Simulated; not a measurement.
# (PbS)1(PbSe)2 [001] superlattice, started as rocksalt type: from the cell to its phonons, part 2 of 2

Task: relax (PbS)1(PbSe)2 [001] superlattice, started as rocksalt type, then find its harmonic phonons.

DFT LDA, scalar-relativistic, plane waves, PAW.

So far. Step 4 (Tight relaxation): The largest force component left is 0.16 meV/Å and the pressure is 0.000 GPa, within the tolerances set. The cell now holds 26.71 Å³/atom. The relaxed cell has a = 4.229, c = 17.924 Å (conventional setting).

The structure was built from a prototype and need not be the compound's stable phase.

### Step 5. Zone-centre response

The zone centre is the only wavevector solved here; it holds the modes that light can see, as far as symmetry allows. No field response is asked, and the gap on the mesh is small against the smearing.

The input, input.yaml:

```yaml
crystal:
  lattice:
    - [2.9901564609, 2.9901564609, 0.0]
    - [-2.9901564609, 2.9901564609, 0.0]
    - [2.9901564609, 0.0, 8.9622238286]
  atoms:
    - { symbol: Pb, position: [0.0, 0.0, 0.0] }
    - { symbol: Pb, position: [0.3369746693, 0.6630253307, 0.3260506614] }
    - { symbol: Pb, position: [0.6630253307, 0.3369746693, 0.6739493386] }
    - { symbol: S, position: [0.5, 0.5, 0.0] }
    - { symbol: Se, position: [0.8327765682, 0.1672234318, 0.3344468635] }
    - { symbol: Se, position: [0.1672234318, 0.8327765682, 0.6655531365] }
kpoints:
  mp_grid: { grid: [8, 8, 8] }
hamiltonian:
  xc: lda
scf:
  occupations: { method: gaussian, width: 0.1 }
output:
  eigenvalues: true
phonons:
  method: dfpt
```

Started as:

```
$ dft run input.yaml --threads 8 --pin off --max-ram 14336MiB --backend cpu --events-out ev --progress --plain --runs-dir out
```

Numbers of over 12 decimals in the logs are rounded to 6 here.

Output:

```text
Warning: crystal.symmetry: narrowed to the stabiliser of the run's FFT grids — unitary ops 16 → 4. A phonons.method: dfpt run fills in the rows of the dynamical matrix that it does not solve by its symmetry operations, which is exact only for operations that map its FFT grids onto themselves: filled in by any other, the frequencies could depend on the order in which like atoms are typed, or, by more than the grids' own error, on where the crystal sits among the grids' points. Excluded: 12 operations. The run can therefore solve more perturbations, solve them on more k-points, or both, and cost more. [rest of the remark cut]
[...]
Crystal: 6 atoms, lattice volume = 160.263 Å³
Basis set: ecut = 420 eV, 3097 PW (Γ), exchange–correlation on 60×60×128 points (8 copies of the dense FFT grid, shifted against one another)
Bands: 48, of which v1, the nominal top of the filled ones, is band 40 counted from 1 (39 counted from 0)
Symmetry: 16 space group operations
k-points: 150 of 512 (irreducible under 2 space group operations, time reversal used)
[...]
SCF iter   1: F=—  HF=-46446.234139 eV  |F-HF|=—  |Δ(HF+E_count)|=         —  Δρ=4.93e-3  dr2=4.37e-2  ethr=1.77e-3  ⟨swp⟩=8.7  Hψ=30668  notcnv=0
[...]
SCF iter  12: F=-46446.218549 eV  HF=-46446.218549 eV  |F-HF|=0.00e0  |Δ(HF+E_count)|=  1.46e-11  Δρ=5.14e-8  dr2=4.82e-12  ethr=1.00e-12  ⟨swp⟩=10.6  Hψ=38464  notcnv=0
SCF 1 converged in 12 iterations: F = -46446.218549 eV  dr2 = 4.82e-12
[...]
DFPT response loops at Γ: preconditioner auto → Kerker (q_TF=auto, 2.430 Å⁻¹) (partly filled bands, converged f_vac=0.007); β = 1.00, the filter's whole step (`scf.mixing.beta` (0.50) is not read by the response loops under this deck's `scf.mixing.preconditioner`; to damp them name `kerker` or `kerker_dos`, under which they read `scf.mixing.beta`, and type it under 1.00, their step now; both keys bind the ground state too); Broyden in place of MSR1
SCF converged after 12 iterations
Free energy (F): -46446.218549 eV
[...]
Internal energy: -46446.217625 eV  (E = F + TS)
E sigma→0 (E₀):  -46446.218087 eV
Entropy (-TS):   -0.000924 eV (-0.154 meV/atom)
Fermi energy:    9.230888 eV
[...]
--- Band table (eV; the first three rows and the last of 150) ---
  k-point 0: bands = [... 36 lower, 5.9731, 7.0221, 7.0376, 7.0376, 12.8463, 13.0602, 13.0686, 13.2372, ... 4 higher]
  k-point 1: bands = [... 36 lower, 6.5481, 7.0104, 7.0104, 7.1513, 12.2130, 12.8928, 13.2849, 13.6411, ... 4 higher]
  k-point 2: bands = [... 36 lower, 6.9312, 6.9312, 7.2981, 7.5403, 11.4940, 12.7703, 12.7816, 13.5538, ... 4 higher]
  k-point 149: bands = [... 36 lower, 5.6048, 5.6225, 7.2464, 7.4557, 12.1232, 12.1263, 12.6561, 13.1969, ... 4 higher]
--- Phonons (Γ-DFPT): 12 representative perturbations + reference, on 150 of 512 k-points (Σ response iterations 39) ---
  ASR residual: 4.509e-5 → 0.000e0 eV/Å²; symmetrization residual: 1.076e-5 eV/Å²
  The last average, over the group as it would stand without the narrowing to the FFT grids, took up to 5.136e-6 eV/Å² of the zone centre's force constants
  ASR residual per site (eV/Å²): 2.49e-5 1.02e-5 1.02e-5 4.51e-5 2.78e-5 2.78e-5
  Γ frequencies (cm⁻¹): 0.00 0.00 0.00 22.46 22.46 33.48 33.48 50.05 54.96 54.96 72.88 81.99 87.31 87.31 94.32 94.32 124.53 174.46
  non-analytic LO–TO correction: not included (Born effective charges unavailable; polar crystals: no LO–TO splitting at Γ)
```

Elapsed: 2.5 min, on 8 threads of Intel Xeon Platinum 8375C at 2.90GHz (Ice Lake), shared host; peak memory 3.8 GiB.

This step gave:

```
sum-rule residual before enforcement                    : 4.51e-5 eV/Å²
point group                                             : 4/mmm
highest optical mode at the zone centre (no LO-TO term) : 174.5 cm⁻¹
lowest optical zone-centre mode                         : 22.46 cm⁻¹
```

Without the LO-TO term. Patterns of degenerate modes are one choice out of their space. The modes at Γ (shares of kinetic energy by element, %):

```csv
mode,frequency (cm⁻¹),symmetry,Pb %,S %,Se %
1,0.0,acoustic,77,4,19
2,0.0,acoustic,77,4,19
3,0.0,acoustic,77,4,19
4,22.5,Eu,76,6,18
5,22.5,Eu,76,6,18
6,33.5,Eg,82,0,18
7,33.5,Eg,82,0,18
8,50.0,A2u,30,7,62
9,55.0,Eu,38,48,14
10,55.0,Eu,38,48,14
11,72.9,A1g,100,0,0
12,82.0,A2u,93,1,6
13,87.3,Eu,10,41,49
14,87.3,Eu,10,41,49
15,94.3,Eg,18,0,82
16,94.3,Eg,18,0,82
17,124.5,A1g,0,0,100
18,174.5,A2u,0,88,12
```

Displacements in mode 4 (22.5 cm⁻¹), the largest set to 1:
```
Pb1  0.00  1.00  0.00
Pb2  0.00 -0.22  0.00
Pb3  0.00 -0.22  0.00
S4   0.00 -0.76  0.00
Se5  0.00 -0.58  0.00
Se6  0.00 -0.58  0.00
```

Displacements in mode 9 (55.0 cm⁻¹), the largest set to 1:
```
Pb1  0.00  0.12  0.00
Pb2  0.00 -0.23  0.00
Pb3  0.00 -0.23  0.00
S4   0.00  1.00  0.00
Se5  0.00  0.24  0.00
Se6  0.00  0.24  0.00
```

Before it was imposed, the acoustic sum rule was missed by 4.5e-5 eV/Å². Small misses are needed for a sound result but don't prove that mesh and cutoff are converged. The lowest optical mode is real, 22.5 cm⁻¹.

### Step 6. Another isotope, element Pb, natural mass 207.2 amu

An isotope changes the mass and not the force constants, so no new electronic calculation is needed; the shifts show which modes move this element.

The same force constants with the mass of Pb changed from 207.200 to 203.973 u (phonopy, no LO-TO term). Both lists are sorted by frequency; levels can cross, so a row need not hold one and the same mode. Modes under 3 cm⁻¹ are left out. Isotope shifts, by row:

| q | rank | natural mass (cm⁻¹) | changed mass (cm⁻¹) |
| --- | --- | --- | --- |
| 0 0 0 | 4 | 22.46 | 22.6 |
| 0 0 0 | 5 | 22.46 | 22.6 |
| 0 0 0 | 6 | 33.48 | 33.69 |
| 0 0 0 | 7 | 33.48 | 33.69 |
| 0 0 0 | 8 | 50.05 | 50.17 |
| 0 0 0 | 9 | 54.96 | 55.12 |
| 0 0 0 | 10 | 54.96 | 55.12 |
| 0 0 0 | 11 | 72.88 | 73.45 |
| 0 0 0 | 12 | 81.99 | 82.59 |
| 0 0 0 | 13 | 87.31 | 87.38 |
| 0 0 0 | 14 | 87.31 | 87.38 |
| 0 0 0 | 15 | 94.32 | 94.45 |
| 0 0 0 | 16 | 94.32 | 94.45 |
| 0 0 0 | 17 | 124.5 | 124.5 |
| 0 0 0 | 18 | 174.5 | 174.5 |

A mode of this element alone would shift by +0.79 %. The highest zone-centre frequency without the field goes from 174.5 to 174.5 cm⁻¹ (+0.0 %). The product of the frequency ratios over all optical modes at Γ is 1.054; the product rule, (m/m′)^(3k/2) (M′/M)^(3/2) with k = 3 such atoms and M the mass of the cell, gives 1.054.

### Step 7. Another isotope, element S, natural mass 32.06 amu

The same for S, from 32.06 to 33.97 u.

A mode of this element alone would shift by -2.85 %. The highest zone-centre frequency without the field goes from 174.5 to 170.1 cm⁻¹ (-2.5 %). The product of the frequency ratios over all optical modes at Γ is 0.921; the product rule, (m/m′)^(3k/2) (M′/M)^(3/2) with k = 1 such atoms and M the mass of the cell, gives 0.920.

### Step 8. Another isotope, element Se, natural mass 78.971 amu

The same for Se, from 78.97 to 81.92 u.

A mode of this element alone would shift by -1.81 %. The highest zone-centre frequency without the field goes from 174.5 to 174.1 cm⁻¹ (-0.2 %). The product of the frequency ratios over all optical modes at Γ is 0.906; the product rule, (m/m′)^(3k/2) (M′/M)^(3/2) with k = 2 such atoms and M the mass of the cell, gives 0.906.

### Step 9. Outcome

```yaml
space_group_after_relaxation_within_0p01_a: I4/mmm
volume_per_atom: 26.7 Å³
gap_on_the_k_mesh: 0.0271 eV
highest_optical_mode_at_the_zone_centre_no_lo_to_term: 174 cm⁻¹
lowest_optical_zone_centre_mode: 22.5 cm⁻¹
imaginary_modes_at_gamma_the_only_wavevector_solved: none
```

In words: The structure is stable against zone-centre distortions, since no mode there is imaginary; other wavevectors were not solved, so zone-boundary instabilities are untested. The optical modes at Γ span 22 to 174 cm⁻¹. No dispersion was computed. The highest mode in this list at Γ, 174.5 cm⁻¹, is mostly motion of S (88 % of the kinetic energy). With no gap, or one that is small against the smearing, the frequencies hang on the k mesh and the smearing, most of all near Kohn anomalies. A semilocal functional can close a gap that the real compound would have, so the metallic treatment may be an artefact of the level. Spin-orbit coupling is left out, which can matter for the heavy elements here. The starting cell was built on a prototype and not taken from a measurement, so the phase need not exist. These are harmonic frequencies at zero temperature: anharmonic shifts, linewidths and thermal expansion are left out.

[Logs are printed without paths, hosts, clocks, repeated set-up lines and the standing remarks that a program may print on its own settings, such as how far it seeks lower states.]

[Hosts, paths, dates, database ids (printed as entryN), source tags and the programs' standing remarks are cut or masked in the printed files.]
